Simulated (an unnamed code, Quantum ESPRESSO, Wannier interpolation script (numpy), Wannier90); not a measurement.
# 1 ML Fe on Ta(001), 1 substrate layers: intrinsic Hall effects, part 3 of 3

Wanted: a Wannier model of 1 ML Fe on Ta(001), 1 substrate layers with spin–orbit coupling, checked against the run, and its Hall response.

Quantum ESPRESSO and Wannier90; PBE, plane waves, spinors with spin–orbit coupling; Wannier interpolation.

So far. Step 2 (The state with spin–orbit coupling): The run ends ferrimagnetic, in the typed pattern.

## Step 9: Berry-phase sums

Level of this step: Wannier interpolation of PBE plane-wave DFT on spinors with spin-orbit coupling, PseudoDojo norm-conserving fully relativistic potentials; rigid bands, intrinsic parts; majority spin along the axis (Wannier interpolation script (numpy)).

Now the model is summed over the zone. Several meshes show the convergence; the finer ones use the symmetry of the state to skip equivalent points.

A script takes Wannier90's subspace and gauge as they are, with no iterations of its own, and reads the exact spin matrices. Pairs of states closer than 0.02 eV are damped in the spin and orbital sums (the key broadening serves the optics alone). Meshes are rounded to multiples of the Wannier mesh, and the results are averaged over the point group, which imposes its zeros and equalities. The cell holds 15.3 Å along the normal, vacuum included. Logs give S/cm of that cell; tables and results give the sheet's conductance, and components with a current or field along the normal have no meaning. The axis is that of the majority spin, which the programs print as a positive magnetization.

berry.in reads:

```
seed = w
model = wannier90
reduce_mesh = true
fermi_energy = 0.05575
temperature = 300
threads = 2
electrons = 13
moments = -0.000 -0.000 -0.653  0.000 -0.000 2.647
meshes = 48 48 1  104 104 1  160 160 1
outer_window = -6.17 31.53
frozen_window = -6.17 3.06
broadening = 0.2
plane = -0.5 -0.5 -0.0  1 0 0  0 1 0
plane_points = 61
node_window = 0.2
node_mesh = 14
```

Run with:

```bash
$ python berry.py berry.in
```

Output:

```text
Wannier interpolation of Berry-phase quantities

 bands 160, functions 36, k-points 16 (4 4 1), neighbours 6
 states in the outer window: 134 to 158; frozen: 21 to 24
 subspace: Omega_I = 34.0163 A^2 [...]; least singular value of the projections 1.09e-01; [...]; share on the trial orbitals 0.9432
 total spread 61.2042 A^2
   n      centre (A)                     spread (A^2)
   1    0.0000    0.0000    7.0683     2.8830
   2    0.0000    0.0000    7.0595     2.7188
   3    0.0000    0.0000    6.6987     3.2032
   4    0.0000    0.0000    6.6560     3.1074
   5    0.0000    0.0000    6.8465     2.9555
   6    0.0000    0.0000    6.7972     2.8354
[...]
sums are averaged over 8 operations of the point group (4 with time reversal)
 Fermi level of the model for 13 electrons at 300 K: 0.0486 eV (-7 meV from the typed one)
 model ready after 2 s

 anomalous Hall conductivity at the Fermi level (S/cm)
   mesh            T = 0: yz          zx          xy    |  T: yz          zx          xy       seconds   points summed
   48   48    1          0.0         0.0        -4.2  |         0.0         0.0       -35.2       2.7      2304
  104  104    1          0.0         0.0       -11.6  |         0.0         0.0       -45.4       2.0      1680
  160  160    1          0.0         0.0       -18.1  |         0.0         0.0       -44.6       4.4      3696
 mesh 48 48 1: spin Hall z:xy x:yz y:zx     -73.2      -8.9     -35.7; orbital     826.6    -113.4     819.5; Nernst   0.000   0.000  -2.947
 mesh 104 104 1: spin Hall z:xy x:yz y:zx     -69.7      -8.9     -35.8; orbital     825.4    -113.5     821.6; Nernst   0.000   0.000  -2.983
 mesh 160 160 1: spin Hall z:xy x:yz y:zx     -69.6      -8.9     -35.8; orbital     825.9    -113.4     820.9; Nernst   0.000   0.000  -2.989
 largest part removed by the averaging on the shifted mesh 48 48 1 (noise of model and mesh): ahc 0, shc 4, ohc 7

 at the Fermi level, T = 300 K: states below 13.000, density of states 3.663 /eV a cell
 anomalous Nernst conductivity yz zx xy (A/(m K)):     0.000     0.000    -2.989
 plasma energies xx yy zz (eV):    1.766    1.766    0.000
 spin moment of the model (muB):    0.000    0.000    1.667
 orbital moment about the atoms (muB):   0.0000   0.0000   0.2707
 spin Hall conductivity ((hbar/e) S/cm); rows current, columns field
   x         0.0        0.0        0.0
             0.0        0.0       -8.9
             0.0       35.8        0.0
   y         0.0        0.0        8.9
             0.0        0.0        0.0
           -35.8        0.0        0.0
   z         0.0      -69.6        0.0
            69.6        0.0        0.0
             0.0        0.0        0.0
 orbital (atom-centred) Hall conductivity ((hbar/e) S/cm); rows current, columns field
   x         0.0        0.0        0.0
             0.0        0.0     -113.4
             0.0     -820.9        0.0
   y         0.0        0.0      113.4
             0.0        0.0        0.0
           820.9        0.0        0.0
   z         0.0      825.9        0.0
          -825.9        0.0        0.0
             0.0        0.0        0.0
 Berry curvature dipole D_ab:   0.0000   0.0003   0.0000  -0.0003   0.0000   0.0000   0.0000   0.0000   0.0000

[...]
curvature map on 61 x 61 points: largest |Omega| x y z (A^2)        8.1        8.1       81.9

 touching points of neighbouring bands within 0.2 eV: 0 found (1 s; the search isn't exhaustive)
    k (fractional)              lower band  E-EF (eV)  Chern number

 done after 15 s
```

Run time: 15 s. Hardware: 2 threads of Arm Neoverse V2, shared host; peak memory 0.24 GiB.

The model follows the run's bands within 1.5 eV of the Fermi energy to 22 meV r.m.s. and 116 meV at worst, inside the 50 and 400 meV that were set as limits.

On the meshes from coarse to fine the Hall conductance at 300 K reads -0.139, -0.180 and -0.176 e²/h. The last step changes it by about 2 %.

On the meshes from coarse to fine the spin Hall component z:xy at 300 K reads -0.290, -0.276 and -0.276 (hbar/e) e²/h. The last step changes it by under 1 %, so at the Fermi energy the sum has settled for this model.

T = 300 K, mesh [160, 160, 1]. Anomalous Hall conductivity, xy against shift of the Fermi energy, zero at the neutral filling:

```tsv
shift of the Fermi energy (eV)	anomalous Hall conductivity, xy (e²/h)
-1.50	-0.237
-1.40	-0.486
-1.30	-0.8
-1.20	-1.47
-1.10	-1.60
-1.00	-1.81
-0.90	0.517
-0.80	0.751
-0.65	0.581
-0.55	-0.503
-0.45	-0.927
-0.35	-0.18
-0.25	-0.928
-0.15	-0.834
-0.05	-1.20
0.00	-0.177
0.05	0.514
0.15	0.334
0.25	-0.111
0.35	1.39
0.45	3.95
0.55	3.91
0.65	0.053
0.80	0.35
0.90	0.885
1.00	2.65
1.10	2.57
1.20	3.13
1.30	2.28
1.40	0.338
1.50	-1.17
```

T = 300 K, mesh [160, 160, 1]. Table of anomalous Nernst conductivity, xy by shift of the Fermi energy, zero at the neutral filling:

```tsv
shift of the Fermi energy (eV)	anomalous Nernst conductivity, xy (nA/K)
-1.50	-0.857
-1.40	1.97
-1.35	0.777
-1.25	1.78
-1.20	2.28
-1.10	1.23
-1.00	-3.67
-0.95	-6.87
-0.85	-0.627
-0.75	-0.517
-0.70	-0.078
-0.60	2.77
-0.55	3.88
-0.45	-3.44
-0.35	2.64
-0.30	2.23
-0.20	-1.31
-0.10	0.518
-0.05	-5.76
0.00	-4.58
0.05	-2.85
0.10	0.465
0.20	1.34
0.30	-4.15
0.35	-5.90
0.45	-6.48
0.55	10.8
0.60	11.4
0.70	-0.624
0.75	-0.879
0.85	-1.20
0.95	-5.11
1.00	-1.30
1.10	0.314
1.20	-1.88
1.25	2.41
1.35	5.33
1.40	4.55
1.50	3.9
```

Bands and moments of 0 K. Anomalous Nernst conductivity, xy against T:

```tsv
T (K)	anomalous Nernst conductivity, xy (nA/K)
50	-0.443
100	-1.09
150	-1.95
200	-2.94
300	-4.58
400	-5.21
500	-5.10
```

T = 300 K, mesh [160, 160, 1]. The spin Hall conductivity, z:xy by shift of the Fermi energy, zero at the neutral filling:

```tsv
shift of the Fermi energy (eV)	spin Hall conductivity, z:xy ((hbar/e) e²/h)
-1.50	0.025
-1.40	0.387
-1.30	0.619
-1.20	0.469
-1.10	-0.185
-1.00	-0.407
-0.90	0.577
-0.80	0.749
-0.65	0.156
-0.55	-0.406
-0.45	-0.654
-0.35	-0.469
-0.25	-0.404
-0.15	-0.717
-0.05	-0.226
0.00	-0.276
0.05	-0.321
0.15	-0.745
0.25	-1.61
0.35	-1.82
0.45	-1.52
0.55	-0.63
0.65	0.162
0.80	0.149
0.90	-0.243
1.00	-0.358
1.10	-0.433
1.20	-0.546
1.30	0.04
1.40	0.106
1.50	0.451
```

The orbital current is built from atom-centred L of all projected shells; its size, and at times its sign, hang on that choice and on the model.

T = 300 K, mesh [160, 160, 1]. Table of orbital Hall conductivity, z:xy by shift of the Fermi energy, zero at the neutral filling:

```tsv
shift of the Fermi energy (eV)	orbital Hall conductivity, z:xy ((hbar/e) e²/h)
-1.50	2.37
-1.40	2.53
-1.35	2.70
-1.25	2.72
-1.20	2.56
-1.10	2.51
-1.00	3.49
-0.95	3.33
-0.85	2.65
-0.75	2.87
-0.70	2.58
-0.60	2.51
-0.55	2.64
-0.45	3.13
-0.35	3.56
-0.30	3.64
-0.20	3.35
-0.10	3.34
-0.05	3.44
0.00	3.27
0.05	3.02
0.10	2.92
0.20	3.68
0.30	4.61
0.35	4.74
0.45	4.76
0.55	4.71
0.60	4.62
0.70	4.43
0.75	4.29
0.85	3.85
0.95	4.08
1.00	4.41
1.10	5.52
1.20	4.15
1.25	2.87
1.35	2.89
1.40	3.31
1.50	3.55
```

Sign(Ω) log10(1 + |Ω|/Å²), Ω along z of the filled states over k along [1.0, 0.0, 0.0] and k along [0.0, 1.0, 0.0].

Values, 12 rows by 16 columns, each cell a mean:
```
 0.02 -0.54 -0.86 -0.20  0.24  0.14  0.21  0.16  0.16  0.19  0.14  0.26 -0.17 -0.85 -0.53  0.02
-0.85 -0.47 -0.02 -0.44  0.31  0.46  0.40  0.31  0.30  0.36  0.37  0.22 -0.50 -0.04 -0.47 -0.85
-0.16 -0.73  0.10  0.27  0.32  0.37  0.28  0.24  0.23  0.25  0.29  0.28  0.24  0.12 -0.72 -0.16
 0.24 -0.03  0.66  0.29  0.37  0.16 -0.01  0.12  0.12  0.01  0.13  0.36  0.29  0.71 -0.03  0.24
 0.17  0.35  0.47  0.31 -0.03  0.51  1.00  0.15  0.17  1.05  0.48 -0.10  0.31  0.52  0.39  0.18
 0.15  0.29  0.30  0.24  0.19  0.01  0.18 -0.44 -0.41  0.23 -0.01  0.18  0.27  0.35  0.33  0.16
 0.14  0.28  0.29  0.22  0.19  0.06  0.20 -0.40 -0.37  0.24  0.03  0.17  0.25  0.34  0.32  0.15
 0.16  0.30  0.38  0.26 -0.06  0.55  0.99  0.17  0.19  1.03  0.53 -0.14  0.25  0.44  0.34  0.17
 0.26 -0.02  0.52  0.26  0.36  0.12 -0.08  0.11  0.11 -0.07  0.09  0.35  0.26  0.58 -0.03  0.26
-0.14 -0.75  0.03  0.26  0.33  0.37  0.30  0.28  0.26  0.26  0.29  0.30  0.23  0.05 -0.73 -0.13
-0.84 -0.47 -0.02 -0.41  0.33  0.50  0.45  0.36  0.35  0.41  0.42  0.26 -0.47 -0.05 -0.47 -0.84
 0.03 -0.54 -0.86 -0.19  0.24  0.14  0.23  0.18  0.17  0.21  0.14  0.26 -0.17 -0.85 -0.54  0.03
```
Columns: k along [1.0, 0.0, 0.0] from -0.5 to 0.5; rows upwards: k along [0.0, 1.0, 0.0] from -0.5 to 0.5.

## Step 10: Spin Hall conductivity by postw90

postw90 gives one component by its own formula, as a check of size and sign.

w.win reads:

```
(the same file with)
berry = true
berry_task = shc
shc_method = qiao
berry_kmesh = 48 48 1
shc_alpha = 1
shc_beta = 2
shc_gamma = 3
kubo_adpt_smr = false
kubo_smr_fixed_en_width = 0.05
fermi_energy_min = -0.9443
fermi_energy_max = 1.0557
fermi_energy_step = 0.1
```

Run with:

```bash
$ OMP_NUM_THREADS=1 mpirun -n 2 postw90.x w > shc.out
```

Output:

```text
[excerpt: banners, tables of k-points and intermediate centres left out]
                                    SYSTEM
                                    ------
                              Lattice Vectors (Ang)
                    a_1     3.302560   0.000000   0.000000
                    a_2     0.000000   3.302560   0.000000
                    a_3     0.000000   0.000000  15.335260
                   Unit Cell Volume:     167.26019  (Ang^3)
                        Reciprocal-Space Vectors (Ang^-1)
                    b_1     1.902520   0.000000   0.000000
                    b_2     0.000000   1.902520   0.000000
                    b_3     0.000000   0.000000   0.409721
 *----------------------------------------------------------------------------*
 |   Site       Fractional Coordinate          Cartesian Coordinate (Ang)     |
 +----------------------------------------------------------------------------+
 | ta   1   0.00000   0.00000   0.45646   |    0.00000   0.00000   6.99999    |
 | fe   1   0.50000   0.50000   0.54354   |    1.65128   1.65128   8.33527    |
 *----------------------------------------------------------------------------*
 *-------------------------------- POSTW90 -----------------------------------*
 |  Number of Wannier Functions               :                36             |
 |  Number of electrons per state             :                 1             |
 |  Scissor shift applied to conduction bands :             0.000             |
 |  Number of valence bands                   :       not defined             |
 |  Fermi energy     :      21 steps from   -0.944 to    1.056 eV             |
 |  Output verbosity (1=low, 5=high)          :                 1             |
 |  Timing Level (1=low, 5=high)              :                 1             |
[... cut ...]
 | Completeness relation is fully satisfied [Eq. (B1), PRB 56, 12847 (1997)]  |
 +----------------------------------------------------------------------------+
 |                  b_k Vectors (Ang^-1) and Weights (Ang^2)                  |
 |                  ----------------------------------------                  |
 |            No.         b_k(x)      b_k(y)      b_k(z)        w_b           |
 |            ---        --------------------------------     --------        |
 +----------------------------------------------------------------------------+
 |                           b_k Directions (Ang^-1)                          |
 |                           -----------------------                          |
 |            No.           x           y           z                         |
 |            ---        --------------------------------                     |
 +----------------------------------------------------------------------------+
 Reading restart information from file w.chk :
 written on   at 22:10:00 ... done
 Reading overlaps from w.mmn in get_AA_R
 Computed and read Wannier centres different. This can happen for guiding_centres=T
 Reading spin matrices from w.spn in get_SS_R : Created
 Reading spin matrices from w.spn in get_SHC_R : Created
 Reading overlaps from w.mmn in get_SHC_R
 Properties calculated in module  b e r r y
   * Spin Hall Conductivity
     Qiao's SHC (Phys.Rev.B 98.214402)
     Fermi energy scan
 Calculation started
   k-points       wall      diff
 Interpolation grid: 48 48 1
 Using fixed smearing
       fixed smearing width    0.050 eV
 Output data files related to Spin Hall conductivity:
   * w-shc-fermiscan.dat
 All done: postw90 exiting
```

T = 0 K, mesh [48, 48, 1]. The spin Hall conductivity, z:xy by shift of the Fermi energy, zero at the Fermi energy typed for the model:

```tsv
shift of the Fermi energy (eV)	spin Hall conductivity, z:xy ((hbar/e) e²/h)
-1.000	-0.445
-0.900	0.6
-0.800	0.478
-0.700	0.318
-0.600	-0.08
-0.500	-0.509
-0.400	-0.683
-0.300	-0.261
-0.200	-0.9
-0.100	-0.31
0.000	-0.327
0.100	-0.392
0.200	-1.14
0.300	-1.74
0.400	-1.80
0.500	-1.22
0.600	-0.219
0.700	0.443
0.800	0.023
0.900	-0.446
1.000	-0.486
```

The scan is centred on the Fermi energy typed for the model. At zero temperature and on this coarse mesh it is a rough check: at zero shift it gives -0.327 against -0.276 from the script's dense sum.

## Step 11: Size in conductance quanta

The log gives -44.6 S/cm for a cell 15.34 Å high. A sheet's conductance is that value times the height: -44.6 S/cm × 15.34×10⁻⁸ cm = -0.683×10⁻⁵ S. One quantum is e²/h = 3.874×10⁻⁵ S, so the sheet carries -0.176 e²/h, whatever the vacuum.

## Step 12: Summary of results

```
state                                                     : ferrimagnetic
anomalous Hall conductivity at 300 K, σ_xy                : -0.176 e²/h
anomalous Nernst conductivity at 300 K, α_xy              : -4.58 nA/K
spin Hall conductivity z:xy (spin:current,field) at 300 K : -0.276 (hbar/e) e²/h
Wannier functions                                         : 36, miss along the path 22 meV r.m.s. near the Fermi energy
```

In words: At 300 K the intrinsic Hall conductivity of the sheet is -0.176 e²/h. The spin Hall conductivity z:xy is -0.276 (hbar/e) e²/h. Within ±1.0 eV this spin Hall component is largest in size, about -1.8, with the Fermi energy shifted by 0.35 eV, and it changes sign in that range; away from zero shift the mesh wasn't checked. A shift of the Fermi energy by ±0.1 eV moves the largest component between -2.09 and 0.784 e²/h, so doping, disorder or another functional can change it much. The curve is so steep there that the model's miss of 22 meV alone stands for about 0.37 e²/h. The curvature on the map reaches about 82 Å². In the results only the spin Hall component with the spin along the moments is given; where spin–orbit splittings are small, it also hangs on the damping of close pairs (0.02 eV here). Only the intrinsic part is computed; wherever there are carriers, scattering adds side-jump and skew parts of either sign. The typed magnetic state was kept; it was not shown to be the lowest, and a real sample may order otherwise. The atoms were not relaxed.

[Logs and program files are shortened in this print: banners, set-up blocks, solver, clock and traceback lines can be left out without a mark of their own.]

[Logs are printed without paths, hosts, clocks, repeated set-up lines and the standing remarks that a program may print on its own settings, such as how far it seeks lower states.]

[Hosts, paths, dates, database ids (printed as entryN), source tags and the programs' standing remarks are cut or masked in the printed files.]

[Where a cell is said to come from a database of computed structures, the database is the Materials Project.]

[Lattice constants of own cells that a recipe calls measured were typed without a cited source.]

[This study's Quantum ESPRESSO runs used version 7.5.]
